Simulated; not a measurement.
# Stretching the Pb chain started as a zigzag

Wanted: energy, moment and open channels of the Pb chain started as a zigzag from 12 % compression to 30 % stretch.

Calculated with an electronic-structure code; DFT PBE, plane waves, PAW; relaxation of a chain's period, in the first sound run; inputs show where later runs differ.

This is a report of a sequence of runs, with most program output left out.

In doubt: warnings of the run leave room for a lower electronic state (step 3), so energies may not be the lowest and differences between runs may mislead.

### Step 1. Starting point

The cell holds 2 atoms: 2 Pb. Cell: a = 9.000 Å, b = 7.500 Å, c = 4.899 Å, α = 90.0°, β = 90.0°, γ = 90.0°. Vacuum lies along a and b. The structure's axis is c.

### Step 2. Relaxing the period

Band widths follow the bond lengths, so the chain is relaxed first. The atoms and the third cell vector are free; the box across stays fixed as vacuum. Moments are seeded so that a magnetic state can form if it lies lower. A Fermi-Dirac smearing is set since the result may be a metal. The pressure printed is a third of the stress's trace over the whole box, vacuum included; only the stress along the axis is relaxed.

The input, input.yaml:

```yaml
crystal:
  lattice:
    - [9.0, 0.0, 0.0]
    - [0.0, 7.5, 0.0]
    - [0.0, 0.0, 4.8985932452]
  atoms:
    - { symbol: Pb, position: [0.427649216, 0.5, 0.0], spin: 0.5 }
    - { symbol: Pb, position: [0.572350784, 0.5, 0.5], spin: 0.5 }
magnetization:
  spin_polarized: true
kpoints:
  mp_grid: { grid: [1, 1, 17] }
scf:
  occupations: { method: fermi_dirac, width: 0.05 }
hamiltonian:
  xc: pbe
relax:
  cell: { fix: [a, b, alpha, beta, gamma] }
  max_steps: 60
```

Run with:

```sh
> dft run input.yaml --threads 4 --pin off --max-ram 8192MiB --backend cpu --events-out ev --progress --plain --runs-dir out
```

Run time: 14 s. Hardware: 4 threads of Arm Neoverse V1, shared host; peak memory 0.62 GiB.

Step by step:

```
step  energy less that of the first step (eV)  largest force component (eV/Å)  pressure (GPa)  volume (Å³)
   1                                   0.0000                          0.9865            0.75       330.66
   2                                  -0.1022                          0.4083           -0.15       331.02
   3                                  -0.1261                          0.0150            0.08       331.34
   4                                  -0.1265                          0.0014            0.11       330.49
  5*                                  -0.1265                          0.0014            0.10       330.49
```

Relaxation steps marked * repeat the geometry before them on a plane-wave basis chosen anew for their cell, so energy and pressure can jump there.

The run keeps the 8 symmetry operations that it works with, so distortions that break them were not tested.

| cell as run | before | after | change |
| --- | --- | --- | --- |
| c (Å) | 4.899 | 4.896 | -0.0 % |

The atoms that moved most (Å, along periodic axes as changes of fractional coordinates times the final cell, across vacuum about the mean position):

```
atom      dx     dy     dz  length
 Pb1  -0.135  0.000  0.000   0.135
 Pb2   0.135  0.000  0.000   0.135
```

Final coordinates:

```
Pb
1.0
     9.00000    0.00000    0.00000
     0.00000    7.50000    0.00000
     0.00000    0.00000    4.89619
Pb
2
Direct
  0.41263 0.50000 0.00000
  0.58737 0.50000 0.50000
```

This step gave:

```yaml
energy_at_zero_smearing: -23810.6684 eV
cell_length_along_the_wire: 4.896 Å
```

The cell's length comes to 4.896 Å with no moment.

### Step 3. Strain along the wire, period over the relaxed period 0.88, k-mesh 1×1×19

This step: DFT PBE, plane waves, PAW; relaxation at a fixed period.

The period is set to 0.88 times the relaxed one and the atoms relax within it: the two rows can move towards or away from each other, so bond angles take up part of the strain.

The cell differs from the one that the last finished run ended in (c 4.896 → 4.309 Å).

input.yaml, the sections that differ from step 2:

```yaml
crystal:
  lattice:
    - [9.0, 0.0, 0.0]
    - [0.0, 7.5, 0.0]
    - [0.0, 0.0, 4.3086493855]
  atoms:
    - { symbol: Pb, position: [0.412626798, 0.5, 0.0], spin: 0.5 }
    - { symbol: Pb, position: [0.587373202, 0.5, 0.5], spin: 0.5 }
kpoints:
  mp_grid: { grid: [1, 1, 19] }
relax:
  max_steps: 40
# magnetization, scf, hamiltonian: as in step 2
```

The job ended after 25 s (4 threads; peak memory 0.58 GiB).

Step by step:

| step | energy less that of the first step (eV) | largest force component (eV/Å) |
| --- | --- | --- |
| 1 | 0.0000 | 1.8106 |
| 2 | -0.3639 | 0.2097 |
| 3 | -0.3716 | 0.1452 |
| 4 | -0.3876 | 0.1399 |
| 5 | -0.3318 | 0.4015 |
| 6 | -0.4070 | 0.0846 |
| 7 | -0.4081 | 0.0330 |
| 8 | -0.4082 | 0.0045 |

Relaxation step 5 was tried and not accepted.

The run keeps the 8 symmetry operations that it works with, so distortions that break them were not tested.

The atoms that moved most (Å):

| atom | dx | dy | dz | length |
| --- | --- | --- | --- | --- |
| Pb1 | -0.310 | 0.000 | 0.000 | 0.310 |
| Pb2 | 0.310 | 0.000 | 0.000 | 0.310 |

Final coordinates:

```
Pb
1.0
     9.00000    0.00000    0.00000
     0.00000    7.50000    0.00000
     0.00000    0.00000    4.30865
Pb
2
Direct
  0.37823 0.50000 0.00000
  0.62177 0.50000 0.50000
```

Numbers from this step:

```yaml
energy_at_zero_smearing: -23810.6174 eV
total_moment: -0.6652 μB
absolute_moment: 0.6780 μB
```

Site moment by atom:

| atom | site moment (μB) |
| --- | --- |
| Pb1 | -0.126 |
| Pb2 | -0.126 |

The relaxation ends 204 meV an atom lower, with a largest force component of 0.0045 eV/Å.

### Step 4. At a set period, period over the relaxed period 0.88, k-mesh 1×1×19

This step: DFT PBE, plane waves, PAW; channels and complex bands of a perfect chain.

The period is set to 0.88 times the relaxed one: the two rows can move towards or away from each other, so bond angles take up part of the strain.

input.yaml, the sections that differ from step 3:

```yaml
crystal:
  lattice:
    - [9.0, 0.0, 0.0]
    - [0.0, 7.5, 0.0]
    - [0.0, 0.0, 4.3086493855]
  atoms:
    - { symbol: Pb, position: [0.3782297255, 0.5, 0.0], spin: -0.13 }
    - { symbol: Pb, position: [0.6217702745, 0.5, 0.5], spin: -0.13 }
output:
  transmission:
    e_range: [-2, 2]
    de: 0.035
    kmesh: [1, 1]
    reduced_basis: true
    leads: [[0, 0]]
  stress: true
# magnetization, kpoints, scf, hamiltonian: as in step 3
# relax: removed
```

The job ended after 87 s (4 threads; peak memory 0.75 GiB).

This step gave:

```yaml
channels_at_the_energy_nearest_the_fermi_level_spin_up: 3
channels_at_the_energy_nearest_the_fermi_level_spin_down: 2
conductance_of_the_lead_as_this_run_defines_it: 2.504 G₀
band_gap: 0 eV
```

Open channels of the lead against energy, zero at the Fermi level:

| energy (eV) | spin up | spin down |
| --- | --- | --- |
| -1.510 | 0 | 0 |
| -1.405 | 0 | 2 |
| -1.300 | 0 | 2 |
| -1.195 | 0 | 2 |
| -1.090 | 2 | 2 |
| -0.985 | 2 | 2 |
| -0.915 | 2 | 2 |
| -0.810 | 2 | 2 |
| -0.705 | 2 | 2 |
| -0.600 | 2 | 3 |
| -0.495 | 3 | 3 |
| -0.390 | 3 | 3 |
| -0.285 | 3 | 3 |
| -0.215 | 3 | 3 |
| -0.110 | 3 | 2 |
| -0.005 | 3 | 2 |
| 0.100 | 3 | 2 |
| 0.205 | 3 | 2 |
| 0.310 | 2 | 2 |
| 0.415 | 2 | 2 |
| 0.485 | 2 | 2 |
| 0.590 | 2 | 2 |
| 0.695 | 2 | 2 |
| 0.800 | 2 | 2 |
| 0.905 | 2 | 2 |
| 1.010 | 2 | 1 |
| 1.115 | 2 | 1 |
| 1.185 | 1 | 1 |
| 1.290 | 1 | 1 |
| 1.395 | 1 | 1 |
| 1.500 | 1 | 1 |
| 1.605 | 1 | 1 |
| 1.710 | 1 | 1 |
| 1.815 | 1 | 1 |
| 1.885 | 1 | 0 |

At the computed energy nearest the Fermi level there are 3 spin-up and 2 spin-down channels, and the thermal average gives 2.50 G₀.

### Step 5. Strain along the wire, period over the relaxed period 0.92, k-mesh 1×1×18

This step: DFT PBE, plane waves, PAW; relaxation at a fixed period.

The period is set to 0.92 times the relaxed one and the atoms relax within it: the two rows can move towards or away from each other, so bond angles take up part of the strain.

The cell differs from the one that the last finished run ended in (c 4.309 → 4.504 Å).

input.yaml, the sections that differ from step 4:

```yaml
crystal:
  lattice:
    - [9.0, 0.0, 0.0]
    - [0.0, 7.5, 0.0]
    - [0.0, 0.0, 4.5044970848]
  atoms:
    - { symbol: Pb, position: [0.412626798, 0.5, 0.0], spin: 0.5 }
    - { symbol: Pb, position: [0.587373202, 0.5, 0.5], spin: 0.5 }
kpoints:
  mp_grid: { grid: [1, 1, 18] }
relax:
  max_steps: 40
# magnetization, scf, hamiltonian: as in step 4
# output: removed
```

Elapsed: 14 s, on 4 threads; peak memory 0.59 GiB.

The steps of the relaxation:

```
step  energy less that of the first step (eV)  largest force component (eV/Å)
   1                                   0.0000                          0.8989
   2                                  -0.0808                          0.1784
   3                                  -0.0877                          0.0971
   4                                  -0.0886                          0.0714
   5                                  -0.0895                          0.0073
   6                                  -0.0895                          0.0073
```

The run keeps the 8 symmetry operations that it works with, so distortions that break them were not tested.

The atoms that moved most (Å):

```csv
atom,dx,dy,dz,length
Pb1,-0.117,0.000,0.000,0.117
Pb2,0.117,0.000,0.000,0.117
```

Final coordinates:

```xyz
2
Lattice="9.0000 0.0000 0.0000 0.0000 7.5000 0.0000 0.0000 0.0000 4.5045" Properties=species:S:1:pos:R:3
Pb    3.5966    3.7500    0.0000
Pb    5.4034    3.7500    2.2522
```

The relaxation ends 45 meV an atom lower, with a largest force component of 0.0073 eV/Å. The starting moments have collapsed: the run ends non-magnetic.

### Step 6. The chain at a fixed length, period over the relaxed period 0.92, k-mesh 1×1×18

This step: DFT PBE, plane waves, PAW; channels and complex bands of a perfect chain.

The period is set to 0.92 times the relaxed one: the two rows can move towards or away from each other, so bond angles take up part of the strain.

input.yaml, the sections that differ from step 5:

```yaml
crystal:
  lattice:
    - [9.0, 0.0, 0.0]
    - [0.0, 7.5, 0.0]
    - [0.0, 0.0, 4.5044970848]
  atoms:
    - { symbol: Pb, position: [0.3996176474, 0.5, 0.0], spin: 0.5 }
    - { symbol: Pb, position: [0.6003823526, 0.5, 0.5], spin: 0.5 }
output:
  transmission:
    e_range: [-2, 2]
    de: 0.035
    kmesh: [1, 1]
    reduced_basis: true
    leads: [[0, 0]]
  stress: true
# magnetization, kpoints, scf, hamiltonian: as in step 5
# relax: removed
```

Elapsed: 80 s, on 4 threads; peak memory 0.7 GiB.

At the computed energy nearest the Fermi level there are 3 spin-up and 3 spin-down channels, and the thermal average gives 2.93 G₀.

### Step 7. Strain along the wire, period over the relaxed period 0.96, k-mesh 1×1×18

This step: DFT PBE, plane waves, PAW; relaxation at a fixed period.

The period is set to 0.96 times the relaxed one and the atoms relax within it: the two rows can move towards or away from each other, so bond angles take up part of the strain.

The cell differs from the one that the last finished run ended in (c 4.504 → 4.700 Å).

input.yaml, the sections that differ from step 6:

```yaml
crystal:
  lattice:
    - [9.0, 0.0, 0.0]
    - [0.0, 7.5, 0.0]
    - [0.0, 0.0, 4.7003447842]
  atoms:
    - { symbol: Pb, position: [0.412626798, 0.5, 0.0], spin: 0.5 }
    - { symbol: Pb, position: [0.587373202, 0.5, 0.5], spin: 0.5 }
relax:
  max_steps: 40
# magnetization, kpoints, scf, hamiltonian: as in step 6
# output: removed
```

It took 11 s on 4 threads; peak memory 0.6 GiB.

The steps of the relaxation:

| step | energy less that of the first step (eV) | largest force component (eV/Å) |
| --- | --- | --- |
| 1 | 0.0000 | 0.3465 |
| 2 | -0.0120 | 0.1430 |
| 3 | -0.0148 | 0.0127 |
| 4 | -0.0148 | 0.0004 |

Forces are held to the 8 operations that the run works with; a distortion that breaks them can't arise in this run.

The atoms that moved most (Å):

```csv
atom,dx,dy,dz,length
Pb1,-0.044,0.000,0.000,0.044
Pb2,0.044,0.000,0.000,0.044
```

The relaxed structure:

```xyz
2
Lattice="9.0000 0.0000 0.0000 0.0000 7.5000 0.0000 0.0000 0.0000 4.7003" Properties=species:S:1:pos:R:3
Pb    3.6698    3.7500    0.0000
Pb    5.3302    3.7500    2.3502
```

The relaxation ends 7.4 meV an atom lower, with a largest force component of 4.1e-4 eV/Å. The starting moments have collapsed: the run ends non-magnetic.

### Step 8. At a set period, period over the relaxed period 0.96, k-mesh 1×1×18

This step: DFT PBE, plane waves, PAW; channels and complex bands of a perfect chain.

The period is set to 0.96 times the relaxed one: the two rows can move towards or away from each other, so bond angles take up part of the strain.

input.yaml, the sections that differ from step 7:

```yaml
crystal:
  lattice:
    - [9.0, 0.0, 0.0]
    - [0.0, 7.5, 0.0]
    - [0.0, 0.0, 4.7003447842]
  atoms:
    - { symbol: Pb, position: [0.4077572537, 0.5, 0.0], spin: 0.5 }
    - { symbol: Pb, position: [0.5922427463, 0.5, 0.5], spin: 0.5 }
output:
  transmission:
    e_range: [-2, 2]
    de: 0.035
    kmesh: [1, 1]
    reduced_basis: true
    leads: [[0, 0]]
  stress: true
# magnetization, kpoints, scf, hamiltonian: as in step 7
# relax: removed
```

Elapsed: 59 s, on 4 threads; peak memory 0.68 GiB.

At the computed energy nearest the Fermi level there are 2 spin-up and 2 spin-down channels, and the thermal average gives 2.00 G₀.

For the conductance of the lead as this run defines it, step 6 gave 2.93 G₀; this run, with period over the relaxed period 0.96, gives 2.00 G₀ (-32 %).

### Step 9. At a strained period, period over the relaxed period 1, k-mesh 1×1×17

This step: DFT PBE, plane waves, PAW; relaxation at a fixed period.

The period is set to 1.0 times the relaxed one and the atoms relax within it, as the point of reference.

input.yaml, the sections that differ from step 8:

```yaml
crystal:
  lattice:
    - [9.0, 0.0, 0.0]
    - [0.0, 7.5, 0.0]
    - [0.0, 0.0, 4.8961924835]
  atoms:
    - { symbol: Pb, position: [0.412626798, 0.5, 0.0], spin: 0.5 }
    - { symbol: Pb, position: [0.587373202, 0.5, 0.5], spin: 0.5 }
kpoints:
  mp_grid: { grid: [1, 1, 17] }
relax:
  max_steps: 40
# magnetization, scf, hamiltonian: as in step 8
# output: removed
```

Elapsed: 4.7 s, on 4 threads; peak memory 0.6 GiB.

Hardly anything moved in the relaxation; the energy changed by under 0.2 meV an atom.

The starting moments have collapsed: the run ends non-magnetic.

### Step 10. The chain at a fixed length, period over the relaxed period 1, k-mesh 1×1×17

This step: DFT PBE, plane waves, PAW; channels and complex bands of a perfect chain.

The period is set to 1.0 times the relaxed one, as the point of reference.

input.yaml, as its differences from that of step 9:

```diff
@@ -16,3 +16,9 @@
   xc: pbe
-relax:
-  max_steps: 40
+output:
+  transmission:
+    e_range: [-2, 2]
+    de: 0.035
+    kmesh: [1, 1]
+    reduced_basis: true
+    leads: [[0, 0]]
+  stress: true
```

Elapsed: 82 s, on 4 threads; peak memory 0.78 GiB; 4.7 min of CPU time.

At the computed energy nearest the Fermi level there are 2 spin-up and 2 spin-down channels, and the thermal average gives 2.00 G₀.

For the conductance of the lead as this run defines it, step 6 gave 2.93 G₀; this run, with period over the relaxed period 1 and k-mesh 1×1×17, gives 2.00 G₀ (-32 %).

### Step 11. Strain along the wire, period over the relaxed period 1.04, k-mesh 1×1×16

This step: DFT PBE, plane waves, PAW; relaxation at a fixed period.

The period is set to 1.04 times the relaxed one and the atoms relax within it: the two rows can move towards or away from each other, so bond angles take up part of the strain.

The cell differs from the one that the last finished run ended in (c 4.896 → 5.092 Å).

input.yaml, the sections that differ from step 10:

```yaml
crystal:
  lattice:
    - [9.0, 0.0, 0.0]
    - [0.0, 7.5, 0.0]
    - [0.0, 0.0, 5.0920401828]
  atoms:
    - { symbol: Pb, position: [0.412626798, 0.5, 0.0], spin: 0.5 }
    - { symbol: Pb, position: [0.587373202, 0.5, 0.5], spin: 0.5 }
kpoints:
  mp_grid: { grid: [1, 1, 16] }
relax:
  max_steps: 40
# magnetization, scf, hamiltonian: as in step 10
# output: removed
```

Run time: 8.8 s. Hardware: 4 threads; peak memory 0.62 GiB.

The relaxation ends 6.7 meV an atom lower, with a largest force component of 0.0060 eV/Å.

### Step 12. The chain at a fixed length, period over the relaxed period 1.04, k-mesh 1×1×16

This step: DFT PBE, plane waves, PAW; channels and complex bands of a perfect chain.

The period is set to 1.04 times the relaxed one: the two rows can move towards or away from each other, so bond angles take up part of the strain.

input.yaml, the sections that differ from step 11:

```yaml
crystal:
  lattice:
    - [9.0, 0.0, 0.0]
    - [0.0, 7.5, 0.0]
    - [0.0, 0.0, 5.0920401828]
  atoms:
    - { symbol: Pb, position: [0.4175069451, 0.5, 0.0], spin: 0.5 }
    - { symbol: Pb, position: [0.5824930549, 0.5, 0.5], spin: 0.5 }
output:
  transmission:
    e_range: [-2, 2]
    de: 0.035
    kmesh: [1, 1]
    reduced_basis: true
    leads: [[0, 0]]
  stress: true
# magnetization, kpoints, scf, hamiltonian: as in step 11
# relax: removed
```

Wall time 67 s (4 threads); peak memory 0.7 GiB.

At the computed energy nearest the Fermi level there are 2 spin-up and 2 spin-down channels, and the thermal average gives 2.00 G₀. The change of length costs 0.021 eV a cell and leaves no moment.

For the conductance of the lead as this run defines it, step 6 gave 2.93 G₀; this run, with period over the relaxed period 1.04 and k-mesh 1×1×16, gives 2.00 G₀ (-32 %).

### Step 13. At a strained period, period over the relaxed period 1.08, k-mesh 1×1×16

This step: DFT PBE, plane waves, PAW; relaxation at a fixed period.

The period is set to 1.08 times the relaxed one and the atoms relax within it: the two rows can move towards or away from each other, so bond angles take up part of the strain.

The cell differs from the one that the last finished run ended in (c 5.092 → 5.288 Å).

input.yaml, the sections that differ from step 12:

```yaml
crystal:
  lattice:
    - [9.0, 0.0, 0.0]
    - [0.0, 7.5, 0.0]
    - [0.0, 0.0, 5.2878878822]
  atoms:
    - { symbol: Pb, position: [0.412626798, 0.5, 0.0], spin: 0.5 }
    - { symbol: Pb, position: [0.587373202, 0.5, 0.5], spin: 0.5 }
relax:
  max_steps: 40
# magnetization, kpoints, scf, hamiltonian: as in step 12
# output: removed
```

Elapsed: 9.3 s, on 4 threads; peak memory 0.63 GiB.

The relaxation ends 20 meV an atom lower, with a largest force component of 0.0066 eV/Å.

### Step 14. The chain at a fixed length, period over the relaxed period 1.08, k-mesh 1×1×16

This step: DFT PBE, plane waves, PAW; channels and complex bands of a perfect chain.

The period is set to 1.08 times the relaxed one: the two rows can move towards or away from each other, so bond angles take up part of the strain.

input.yaml, the sections that differ from step 13:

```yaml
crystal:
  lattice:
    - [9.0, 0.0, 0.0]
    - [0.0, 7.5, 0.0]
    - [0.0, 0.0, 5.2878878822]
  atoms:
    - { symbol: Pb, position: [0.4221480135, 0.5, 0.0], spin: 0.5 }
    - { symbol: Pb, position: [0.5778519865, 0.5, 0.5], spin: 0.5 }
output:
  transmission:
    e_range: [-2, 2]
    de: 0.035
    kmesh: [1, 1]
    reduced_basis: true
    leads: [[0, 0]]
  stress: true
# magnetization, kpoints, scf, hamiltonian: as in step 13
# relax: removed
```

It took 70 s on 4 threads; peak memory 0.71 GiB.

At the computed energy nearest the Fermi level there are 2 spin-up and 2 spin-down channels, and the thermal average gives 2.00 G₀. The change of length costs 0.091 eV a cell and leaves no moment.

[end of part 1 of 2]

[Logs are printed without paths, hosts, clocks, repeated set-up lines and the standing remarks that a program may print on its own settings, such as how far it seeks lower states.]

[Hosts, paths, dates, database ids (printed as entryN), source tags and the programs' standing remarks are cut or masked in the printed files.]
